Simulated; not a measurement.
**Decaying states in the gap of LiAgBrF**

Aim: relax a made-up compound, LiAgBrF, and see how good a tunnel barrier it would be. It is built by putting Br for part of the F in the LiAgF2 structure of space group R-3m, with the volume rescaled by atomic radii. The parent structure comes from the Materials Project.

Program: an electronic-structure code. Level of theory: r2SCAN DFT, plane waves, PAW files, in the first sound run; inputs show where later runs differ. Results are calculated unless marked as measured.

Report form: the programs' logs are mostly left out.

The structure was built from a prototype and need not be the compound's stable phase.

## 1. Starting point

The structure is trigonal, space group R3m (No. 160). Conventional cell: a = 3.312 Å, b = 3.312 Å, c = 20.524 Å, α = 90.00°, β = 90.00°, γ = 120.00°. Li has 3 Br at 2.24 Å and 3 F at 2.24 Å nearest. Nearest to Ag lie 1 Br at 2.26 Å and 1 F at 2.26 Å. Nearest to Br lie 3 Li at 2.24 Å and 1 Ag at 2.26 Å. F has 3 Li at 2.24 Å and 1 Ag at 2.26 Å nearest. It derives from LiAgF2. Br for part of the F in the LiAgF2 structure of space group R-3m. Farther neighbours and most contacts between anions are not listed.

## 2. Cell and atoms at rest

The substituted atoms don't fit the parent's cell, so cell and atoms relax together. A small smearing keeps the run stable in case the gap closes on the way.

input.yaml reads:

```yaml
crystal:
  lattice:
    - [1.6560812276, 0.9561389426, 6.8411774517]
    - [-1.6560812276, 0.9561389426, 6.8411774517]
    - [0.0, -1.9122778851, 6.8411774517]
  atoms:
    - { symbol: Li, position: [0.5, 0.5, 0.5] }
    - { symbol: Ag, position: [0.0, 0.0, 0.0] }
    - { symbol: Br, position: [0.11017, 0.11017, 0.11017] }
    - { symbol: F, position: [0.88983, 0.88983, 0.88983] }
kpoints:
  mp_grid: { grid: [8, 8, 8] }
scf:
  occupations: { method: gaussian, width: 0.03 }
hamiltonian:
  xc: r2scan
output:
  forces: true
  stress: true
relax:
  f_tol: 0.02
  max_steps: 60
  cell: {}
```

The run is started by

```bash
$ dft run input.yaml --threads 2 --pin off --max-ram 4096MiB --backend cpu --events-out ev --progress --plain --runs-dir out
```

It took 57 s on 2 threads of Intel Xeon Platinum 8488C (Sapphire Rapids), shared host; peak memory 0.64 GiB.

Step by step:

| step | energy less that of the first step (eV) | largest force component (eV/Å) | pressure (GPa) | volume (Å³) |
| --- | --- | --- | --- | --- |
| 1 | 0.0000 | 3.6847 | 10.90 | 65.00 |
| 2 | -0.8078 | 0.8862 | 3.71 | 71.20 |
| 3 | -0.9478 | 0.5330 | 1.47 | 74.78 |
| 4 | -0.9846 | 0.1891 | -0.09 | 77.44 |
| 5 | -0.9912 | 0.0609 | -0.24 | 77.52 |
| 6 | -0.9930 | 0.0259 | 0.06 | 76.56 |
| 7 | -0.9930 | 0.0135 | -0.02 | 76.68 |
| 8 | -0.9931 | 0.0020 | 0.00 | 76.67 |
| 9* | -0.9972 | 0.0018 | 0.02 | 76.67 |

Relaxation steps marked * repeat the geometry before them on a plane-wave basis chosen anew for their cell, so energy and pressure can jump there.

The run keeps the 6 symmetry operations that it works with, so distortions that break them were not tested.

| conventional cell, symmetrised | before | after | change |
| --- | --- | --- | --- |
| a (Å) | 3.312 | 3.545 | +7.0 % |
| b (Å) | 3.312 | 3.545 | +7.0 % |
| c (Å) | 20.524 | 21.133 | +3.0 % |
| volume (Å³/atom) | 16.25 | 19.17 | +18.0 % |

The atoms that moved most (Å, as changes of fractional coordinates times the final cell):

| atom | dx | dy | dz | length |
| --- | --- | --- | --- | --- |
| Li1 | 0.000 | 0.000 | 0.346 | 0.346 |
| Ag2 | 0.000 | 0.000 | -0.224 | 0.224 |
| Br3 | 0.000 | 0.000 | -0.131 | 0.131 |
| F4 | 0.000 | 0.000 | 0.009 | 0.009 |

The relaxed structure:

```xyz
4
Lattice="1.7725 1.0234 7.0442 -1.7725 1.0234 7.0442 0.0000 -2.0467 7.0442" Properties=species:S:1:pos:R:3 pbc="T T T"
Li    0.0000    0.0000   10.9125
Ag    0.0000    0.0000   -0.2241
Br    0.0000    0.0000    2.1975
F     0.0000    0.0000   18.8132
```

Numbers from this step:

```
free energy  : -11414.5368 eV
Fermi energy : 5.522 eV
pressure     : 0.01508 GPa
```

The largest force component on a free atom ends at 0.0018 eV/Å.

## 3. The bulk crystal and its band edges

The energy window and the wavevectors of the next steps follow from the band edges, so these are searched first, off the mesh as well.

input.yaml reads:

```yaml
crystal:
  lattice:
    - [1.7725297694, 1.0233705395, 7.0442408578]
    - [-1.7725297694, 1.0233705395, 7.0442408578]
    - [0.0, -2.046741079, 7.0442408578]
  atoms:
    - { symbol: Li, position: [0.5163779108, 0.5163779108, 0.5163779108] }
    - { symbol: Ag, position: [-0.0106028887, -0.0106028887, -0.0106028887] }
    - { symbol: Br, position: [0.1039833969, 0.1039833969, 0.1039833969] }
    - { symbol: F, position: [0.8902415809, 0.8902415809, 0.8902415809] }
kpoints:
  mp_grid: { grid: [8, 8, 8] }
  band_path: { path: [VBM, CBM], npoints: 30 }
scf:
  occupations: { method: fixed }
hamiltonian:
  xc: r2scan
output:
  eigenvalues: true
  write_potential: true
  write_density: true
  volumetric_format: npy
  elf: true
```

Wall time 14 s (2 threads); peak memory 0.57 GiB; 28 s of CPU time.

Numbers from this step:

| Quantity | Value |
| --- | --- |
| Fermi energy | 4.938 eV |
| gap on the k-mesh | 1.168 eV |
| gap on path | 1.168 eV, by band count; negative where bands overlap |
| direct gap on path | 1.193 eV |
| edge places on path | 0, 0.4460 1/A along the path |

Electronic bands along the path, in eV, zero at the Fermi level (highest filled level under fixed occupations); v1 is the highest filled band, c1 the lowest empty one:

| point | v4 | v3 | v2 | v1 | c1 | c2 | c3 |
| --- | --- | --- | --- | --- | --- | --- | --- |
| VBM | -3.07 | -3.07 | 0.00 | 0.00 | 2.30 | 4.94 | 7.93 |
| halfway | -3.06 | -3.06 | -0.01 | -0.01 | 1.69 | 5.69 | 7.98 |
| CBM | -3.04 | -3.04 | -0.02 | -0.02 | 1.17 | 6.35 | 8.30 |

Electrostatic potential energy in the ac plane of the conventional cell at fractional y = 0.000, with atoms of Li and Ag and Br and F within 0.2 Å of it. With pseudopotentials it is smooth inside the atoms' cores, unlike the true potential.

Ten even steps from '0' (-36 eV) to '9' (11 eV), each cell a mean:
```
34578999998754
34589999999753
00048999997200
56789999999875
99999999999999
99999999999999
99999999999999
99998877889999
99999988899999
99999999999999
99999888899999
67899999999876
23689999998752
88999999999988
99999999999999
99998877889999
99999988899999
99999999999999
99999888899999
99999999999999
56899999999976
01599999999831
56789999999876
00257999986410
```
Columns run along a (3.5 Å; values clipped at the 3rd and 97th percentile), rows up along c (21.1 Å), edges of the conventional cell, whose origin can differ from the input's. Atoms in or near the plane, at fractional coordinates: Li at (0.00, 0.48), Ag at (0.00, 0.01), Br at (0.00, 0.90), F at (0.00, 0.11).

ELF in the ac plane of the conventional cell at fractional y = 0.000, with atoms of Li and Ag and Br and F within 0.2 Å of it. It is the smooth field of the valence electrons, not physical close to the nuclei.

Ten even steps from '_' (0.01) to '@' (0.87), each cell a mean:
```
====--::::..______..::--====
****####**--..__..==**####**
..::##@@@@**::__--%%@@@@++..
##%%%%##++--..__..==**%%%%%%
......__....::::....____....
________::--==++==--..______
__________..........________
______..::::----::::....____
______......::::......______
____..::==++******++--::____
____::++##@@@@@@@@%%##==..__
--::..::--++++++++==--....::
@@%%--____....::....____++@@
________::--======--..______
__________..........________
______..::::----::::....____
______......::::......______
____..::==++******++--::____
____::++##@@@@@@@@%%**==..__
______..--++******++--..____
####**==::________..::++**##
##%%%%##==..______::++##%%##
==----::..__________..::----
%%##**==--..____..::--++**##
```
Columns run along a (3.5 Å), rows up along c (21.1 Å), edges of the conventional cell, whose origin can differ from the input's. Atoms in or near the plane, at fractional coordinates: Li at (0.00, 0.48), Ag at (0.00, 0.01), Br at (0.00, 0.90), F at (0.00, 0.11).

Valence density in the ac plane of the conventional cell at fractional y = 0.000, with atoms of Li and Ag and Br and F within 0.2 Å of it. It is the smooth field of the valence electrons, not physical close to the nuclei.

Ten steps, logarithmic in the rise over the least value, from '_' (0 e/Å³) to '@' (16 e/Å³), each cell a mean:
```
##**++--..________..::--++**
------::....______..::------
::--====::..____..::--====--
----::::..________....::----
______________..____________
__________........__________
____________......__________
________..::::::::....______
__________..........________
________..............______
______....::::--::::....____
--::____............____..--
##**::__________________==**
__________........__________
____________......__________
________..::::::::....______
__________..........________
________..............______
______....::::--::::....____
________............________
**++--::____________..::==++
%%##++--..__________::--**%%
++==--::..__________..::--==
@@@@##++::..______..--**%%@@
```
Columns run along a (3.5 Å), rows up along c (21.1 Å), edges of the conventional cell, whose origin can differ from the input's. Atoms in or near the plane, at fractional coordinates: Li at (0.00, 0.48), Ag at (0.00, 0.01), Br at (0.00, 0.90), F at (0.00, 0.11).

The searched edges give 1.17 eV, as on the mesh.

## 4. Decaying states in the gap, plane (001), k-mesh 8×8×8

This step: r2SCAN DFT, plane waves, PAW files; complex bands by layer matching along the plane's normal.

The same crystal is laid in a cell whose first two vectors span the (001) plane (indices of the standard conventional cell, whose axes can be ordered otherwise than in the bulk input). At fixed energy and wavevector in the plane the solver finds all kz, real and complex. A few wavevectors are listed, (0, 0) and (0.5, 0) in units of the plane's reciprocal vectors; the slowest state needn't be among them.

input.yaml reads:

```yaml
crystal:
  lattice:
    - [3.545059539, 0.0, 0.0]
    - [1.772529769, 3.070111619, 0.0]
    - [1.772529769, -1.02337054, 7.044240858]
  atoms:
    - { symbol: Li, position: [0.0327558216, 0.4836220892, 0.4508662676] }
    - { symbol: Ag, position: [0.9787942226, 0.0106028887, 0.0318086661] }
    - { symbol: Br, position: [0.2079667938, 0.8960166031, 0.6880498093] }
    - { symbol: F, position: [0.7804831618, 0.1097584191, 0.3292752573] }
kpoints:
  mp_grid: { grid: [8, 8, 8] }
scf:
  occupations: { method: fixed }
hamiltonian:
  xc: r2scan
output:
  eigenvalues: true
  transmission:
    leads: [[0, 0]]
    kpoints: [[0.0, 0.0], [0.5, 0.0]]
    e_range: [-1.0, 2.17]
    de: 0.05
```

Elapsed: 17 s, on 2 threads; peak memory 0.59 GiB.

Numbers from this step:

```
level to which the leads are filled                       : 0.5838 eV from the Fermi level
decay constant at the filling level, zone centre          : 0.1960 Å⁻¹
decay constant at the filling level, slowest listed point : 0.196 Å⁻¹
```

K parallel (0, 0); values up to 1.5 1/Å, a degenerate pair printed once or twice; energies at which all values exceed this have no row. The Im kz of the slowest decaying states by energy, zero at the highest filled level on the SCF mesh:

| energy (eV) | decay 1 (Å⁻¹) | decay 2 (Å⁻¹) | decay 3 (Å⁻¹) | decay 4 (Å⁻¹) |
| --- | --- | --- | --- | --- |
| -1.00 | 0.296 | 0.673 | 1.02 | 1.43 |
| -0.85 | 0.294 | 0.659 | 1.01 | 1.43 |
| -0.75 | 0.292 | 0.647 | 1.01 | 1.43 |
| -0.60 | 0.288 | 0.622 | 1.01 | 1.43 |
| -0.50 | 0.284 | 0.600 | 1.01 | 1.43 |
| -0.35 | 0.278 | 0.555 | 1.00 | 1.42 |
| -0.25 | 0.273 | 0.509 | 0.999 | 1.42 |
| -0.10 | 0.264 | 0.372 | 0.994 | 1.42 |
| 0.00 | 0.0233 | 0.257 | 0.991 | 1.42 |
| 0.15 | 0.246 | 0.468 | 0.985 | 1.41 |
| 0.25 | 0.237 | 0.539 | 0.982 | 1.41 |
| 0.40 | 0.221 | 0.607 | 0.976 | 1.41 |
| 0.50 | 0.210 | 0.640 | 0.972 | 1.40 |
| 0.65 | 0.189 | 0.679 | 0.966 | 1.40 |
| 0.75 | 0.172 | 0.701 | 0.962 | 1.39 |
| 0.90 | 0.140 | 0.729 | 0.955 | 1.39 |
| 1.00 | 0.113 | 0.745 | 0.951 | 1.39 |
| 1.15 | 0.0368 | 0.766 | 0.944 | 1.38 |
| 1.25 | 0.778 | 0.940 | 1.38 | - |
| 1.40 | 0.796 | 0.933 | 1.37 | - |
| 1.50 | 0.806 | 0.928 | 1.37 | - |
| 1.65 | 0.820 | 0.921 | 1.36 | - |
| 1.75 | 0.828 | 0.916 | 1.36 | - |
| 1.90 | 0.840 | 0.908 | 1.35 | - |
| 2.00 | 0.847 | 0.903 | 1.35 | - |
| 2.15 | 0.857 | 0.896 | 1.34 | - |

K parallel (0.5, 0); values up to 1.5 1/Å, a degenerate pair printed once or twice; energies at which all values exceed this have no row. The Im kz of the slowest decaying states by energy, zero at the highest filled level on the SCF mesh:

| energy (eV) | decay 1 (Å⁻¹) | decay 2 (Å⁻¹) | decay 3 (Å⁻¹) | decay 4 (Å⁻¹) |
| --- | --- | --- | --- | --- |
| -1.000 | 0.299 | 0.308 | 0.396 | - |
| -0.800 | 0.384 | 0.434 | - | - |
| -0.600 | 0.279 | 0.453 | 0.467 | 1.49 |
| -0.400 | 0.400 | 0.497 | 0.521 | 1.35 |
| -0.200 | 0.468 | 0.528 | 0.604 | 1.20 |
| 0.000 | 0.516 | 0.566 | 0.789 | 0.949 |
| 0.200 | 0.553 | 0.698 | 0.889 | - |
| 0.400 | 0.583 | 0.607 | 1.05 | - |
| 0.600 | 0.577 | 0.608 | 1.09 | - |
| 0.800 | 0.558 | 0.629 | 1.11 | 1.50 |
| 1.000 | 0.544 | 0.648 | 1.11 | 1.49 |
| 1.200 | 0.531 | 0.664 | 1.11 | 1.48 |
| 1.400 | 0.518 | 0.677 | 1.10 | 1.47 |
| 1.600 | 0.505 | 0.690 | 1.09 | 1.46 |
| 1.800 | 0.491 | 0.700 | 1.08 | 1.45 |
| 2.000 | 0.475 | 0.709 | 1.07 | 1.44 |

At the listed wavevectors the last open channel is at -0.75 eV and the next at +1.20 eV on the grid, wider than the gap, since narrow bands can fall between grid energies. At +0.60 eV, the grid energy nearest the filling level (the middle of the gap on the SCF mesh), the slowest state at the listed wavevectors decays with κ = 0.196 Å⁻¹, its amplitude falling by e over 5.1 Å. Through 1 nm of this crystal that state's transmission falls by exp(−2 × 0.196 Å⁻¹ × 10 Å) = 0.020.

## 5. Complex bands, plane (110), k-mesh 12×12×12

The same for the (110) plane, at (0, 0) and (-0.5, 0), to see how the decay depends on direction.

input.yaml reads:

```yaml
crystal:
  lattice:
    - [7.335562576, 0.0, 0.0]
    - [-1.713221993, 5.896372767, 0.0]
    - [-0.856610996, 2.948186383, 1.772529769]
  atoms:
    - { symbol: Li, position: [0.5491337324, 0.5163779108, 0.0] }
    - { symbol: Ag, position: [0.9681913339, 0.9893971113, 0.0] }
    - { symbol: Br, position: [0.3119501907, 0.1039833969, 0.0] }
    - { symbol: F, position: [0.6707247427, 0.8902415809, 0.0] }
kpoints:
  mp_grid: { grid: [12, 12, 12] }
scf:
  occupations: { method: fixed }
hamiltonian:
  xc: r2scan
output:
  eigenvalues: true
  transmission:
    leads: [[0, 0]]
    kpoints: [[0.0, 0.0], [-0.5, 0.0]]
    e_range: [-1.0, 2.17]
    de: 0.05
```

The job ended after 2.2 min (2 threads; peak memory 1.8 GiB).

This step gave:

| Property | Result |
| --- | --- |
| level to which the leads are filled | 0.5839 eV from the Fermi level |
| decay constant at the filling level, zone centre | 0.2107 Å⁻¹ |
| decay constant at the filling level, slowest listed point | 0.2107 Å⁻¹ |

K parallel (0, 0); values up to 1.5 1/Å, a degenerate pair printed once or twice; energies at which all values exceed this have no row. Im kz of the slowest decaying states against energy, zero at the highest filled level on the SCF mesh:

| energy (eV) | decay 1 (Å⁻¹) | decay 2 (Å⁻¹) | decay 3 (Å⁻¹) | decay 4 (Å⁻¹) |
| --- | --- | --- | --- | --- |
| -1.00 | 0.295 | 0.639 | 0.694 | 0.894 |
| -0.85 | 0.352 | 0.639 | 0.684 | 0.884 |
| -0.70 | 0.0482 | 0.388 | 0.638 | 0.673 |
| -0.55 | 0.136 | 0.414 | 0.636 | 0.659 |
| -0.35 | 0.193 | 0.440 | 0.631 | 0.636 |
| -0.20 | 0.224 | 0.455 | 0.616 | 0.625 |
| -0.05 | 0.248 | 0.468 | 0.590 | 0.619 |
| 0.00 | 0.0471 | 0.109 | 0.255 | 0.472 |
| 0.10 | 0.103 | 0.247 | 0.268 | 0.479 |
| 0.25 | 0.149 | 0.285 | 0.383 | 0.488 |
| 0.40 | 0.181 | 0.300 | 0.476 | 0.497 |
| 0.60 | 0.211 | 0.317 | 0.504 | 0.506 |
| 0.75 | 0.224 | 0.327 | 0.447 | 0.512 |
| 0.90 | 0.224 | 0.337 | 0.377 | 0.518 |
| 1.05 | 0.180 | 0.329 | 0.345 | 0.523 |
| 1.20 | 0.316 | 0.352 | 0.521 | 0.528 |
| 1.35 | 0.317 | 0.358 | 0.503 | 0.532 |
| 1.50 | 0.323 | 0.364 | 0.484 | 0.535 |
| 1.70 | 0.331 | 0.370 | 0.456 | 0.540 |
| 1.85 | 0.337 | 0.374 | 0.433 | 0.543 |
| 2.00 | 0.343 | 0.377 | 0.407 | 0.545 |
| 2.15 | 0.348 | 0.379 | 0.380 | 0.547 |

K parallel (0, 0). The Re kz of states that move upwards by energy, zero at the highest filled level on the SCF mesh:

| energy (eV) | channel 1 (Å⁻¹) | channel 2 (Å⁻¹) | channel 3 (Å⁻¹) |
| --- | --- | --- | --- |
| -1.00 | -0.674 | -0.343 | 1.58 |
| -0.90 | -0.636 | -0.319 | 1.62 |
| -0.85 | -0.616 | -0.307 | 1.65 |
| -0.75 | -0.576 | -0.283 | 1.71 |
| -0.65 | -0.534 | -0.259 | - |
| -0.55 | -0.489 | -0.233 | - |
| -0.50 | -0.465 | -0.220 | - |
| -0.40 | -0.413 | -0.193 | - |
| -0.30 | -0.354 | -0.163 | - |
| -0.25 | -0.321 | -0.146 | - |
| -0.15 | -0.240 | -0.107 | - |
| -0.05 | -0.108 | -0.0470 | - |
| 0.00 | - | - | - |
| 0.10 | - | - | - |
| 0.20 | - | - | - |
| 0.30 | - | - | - |
| 0.35 | - | - | - |
| 0.45 | - | - | - |
| 0.55 | - | - | - |
| 0.60 | - | - | - |
| 0.70 | - | - | - |
| 0.80 | - | - | - |
| 0.85 | - | - | - |
| 0.95 | - | - | - |
| 1.05 | - | - | - |
| 1.15 | - | - | - |
| 1.20 | 0.105 | - | - |
| 1.30 | 0.217 | - | - |
| 1.40 | 0.293 | - | - |
| 1.45 | 0.325 | - | - |
| 1.55 | 0.383 | - | - |
| 1.65 | 0.434 | - | - |
| 1.70 | 0.457 | - | - |
| 1.80 | 0.501 | - | - |
| 1.90 | 0.542 | - | - |
| 2.00 | 0.579 | - | - |
| 2.05 | 0.597 | - | - |
| 2.15 | 0.632 | - | - |

K parallel (-0.5, 0); values up to 1.5 1/Å, a degenerate pair printed once or twice; energies at which all values exceed this have no row. Im kz of the slowest decaying states against energy, zero at the highest filled level on the SCF mesh:

| energy (eV) | decay 1 (Å⁻¹) | decay 2 (Å⁻¹) | decay 3 (Å⁻¹) | decay 4 (Å⁻¹) |
| --- | --- | --- | --- | --- |
| -1.00 | 0.228 | 0.634 | 0.735 | 0.908 |
| -0.85 | 0.286 | 0.635 | 0.733 | 0.899 |
| -0.70 | 0.110 | 0.323 | 0.634 | 0.731 |
| -0.55 | 0.163 | 0.350 | 0.631 | 0.727 |
| -0.35 | 0.209 | 0.376 | 0.626 | 0.720 |
| -0.20 | 0.234 | 0.391 | 0.620 | 0.713 |
| -0.05 | 0.256 | 0.403 | 0.614 | 0.705 |
| 0.00 | 0.00578 | 0.00804 | 0.262 | 0.407 |
| 0.10 | 0.0961 | 0.222 | 0.274 | 0.413 |
| 0.25 | 0.149 | 0.289 | 0.358 | 0.421 |
| 0.40 | 0.184 | 0.302 | 0.427 | 0.473 |
| 0.60 | 0.220 | 0.318 | 0.434 | 0.572 |
| 0.75 | 0.241 | 0.327 | 0.437 | 0.559 |
| 0.90 | 0.259 | 0.336 | 0.439 | 0.545 |
| 1.05 | 0.275 | 0.343 | 0.441 | 0.529 |
| 1.20 | 0.288 | 0.350 | 0.441 | 0.513 |
| 1.35 | 0.300 | 0.355 | 0.440 | 0.495 |
| 1.50 | 0.310 | 0.360 | 0.439 | 0.475 |
| 1.70 | 0.322 | 0.365 | 0.437 | 0.446 |
| 1.85 | 0.329 | 0.367 | 0.423 | 0.434 |
| 2.00 | 0.336 | 0.368 | 0.398 | 0.432 |
| 2.15 | 0.341 | 0.358 | 0.379 | 0.407 |

At the listed wavevectors the last open channel is at -0.05 eV and the next at +1.20 eV on the grid. At +0.60 eV, the grid energy nearest the filling level (the middle of the gap on the SCF mesh), the slowest state at the listed wavevectors decays with κ = 0.211 Å⁻¹, its amplitude falling by e over 4.7 Å; the first such run, plane (001), gave 0.196 Å⁻¹.

## 6. Band edges at another level, cutoff 420 eV

This step: LDA DFT, plane waves, PAW files.

The edges again with LDA, at the same atoms. Against that run the cutoff is 420 eV against 500.

input.yaml reads:

```yaml
crystal:
  lattice:
    - [1.7725297694, 1.0233705395, 7.0442408578]
    - [-1.7725297694, 1.0233705395, 7.0442408578]
    - [0.0, -2.046741079, 7.0442408578]
  atoms:
    - { symbol: Li, position: [0.5163779108, 0.5163779108, 0.5163779108] }
    - { symbol: Ag, position: [-0.0106028887, -0.0106028887, -0.0106028887] }
    - { symbol: Br, position: [0.1039833969, 0.1039833969, 0.1039833969] }
    - { symbol: F, position: [0.8902415809, 0.8902415809, 0.8902415809] }
kpoints:
  mp_grid: { grid: [8, 8, 8] }
  band_path: { path: [VBM, CBM], npoints: 30 }
scf:
  occupations: { method: fixed }
hamiltonian:
  xc: lda
output:
  eigenvalues: true
```

Elapsed: 6.7 s, on 2 threads; peak memory 0.46 GiB.

This step gave:

* free energy: -11149.5297 eV
* Fermi energy: 4.931 eV
* gap on the k-mesh: 0.6761 eV
* gap on path: 0.6761 eV, by band count; negative where bands overlap
* direct gap on path: 0.7012 eV

Electronic bands along the path, in eV, zero at the Fermi level (highest filled level under fixed occupations); v1 is the highest filled band, c1 the lowest empty one:

| point | v4 | v3 | v2 | v1 | c1 | c2 | c3 |
| --- | --- | --- | --- | --- | --- | --- | --- |
| VBM | -2.97 | -2.97 | 0.00 | 0.00 | 1.90 | 4.14 | 6.82 |
| halfway | -2.95 | -2.95 | -0.01 | -0.01 | 1.23 | 4.89 | 6.89 |
| CBM | -2.94 | -2.94 | -0.03 | -0.03 | 0.68 | 5.49 | 7.24 |

The searched edges give 0.676 eV, as on the mesh.

For the gap on path, step 3 gave 1.17 eV; this run, with LDA and cutoff 420 eV, gives 0.676 eV.

(Part 1 of 2 ends here.)

[Logs are printed without paths, hosts, clocks, repeated set-up lines and the standing remarks that a program may print on its own settings, such as how far it seeks lower states.]

[Hosts, paths, dates, database ids (printed as entryN), source tags and the programs' standing remarks are cut or masked in the printed files.]
